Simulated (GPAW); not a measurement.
Entries from a set of simulations; values are calculated unless marked as measured.

```
! title: puckered GeSe monolayer: simulated STM images
! method: GPAW, PAW setups; slab in vacuum (and 1 further level or step)
! program: GPAW 26.7.0
! settings of one run: mode pw, cutoff 400 eV, PBE, k mesh (7, 7), fermi-dirac smearing, smearing width 0.05 eV, nbands 200, dipole on, probe 4.8 Å, height 3.5 Å, vac 7 Å, STM (-0.5, 0.5) V
! cost: 3 runs, 14 min in all on 1 thread of Arm Neoverse V2, shared host (the runs of this entry)
! notes: The layer’s cell and atoms come from the relaxation; spin-orbit coupling and temperature are left out.
! work function, both faces (Fermi level placed in the gap by the smearing): 3.99 eV
! ionisation energy from the upper face (highest filled level on the mesh): 4.60 eV
! electron affinity from the upper face (lowest empty Kohn-Sham level on the mesh): 3.35 eV
! dipole along the normal: 0.0011 e Å, near the numerical noise
CELL_PARAMETERS angstrom
4.25356 0.00000 0.00000
0.00000 3.97833 0.00000
0.00000 0.00000 16.61100
ATOMIC_POSITIONS crystal
Ge 0.04215 0.00000 0.42726
Se 0.45783 0.50000 0.42141
Se 0.95783 0.00000 0.57860
Ge 0.54215 0.50000 0.57274
```

[Logs are printed without paths, hosts, clocks, repeated set-up lines and the standing remarks that a program may print on its own settings, such as how far it seeks lower states.]

[Hosts, paths, dates, database ids (printed as entryN), source tags and the programs' standing remarks are cut or masked in the printed files.]
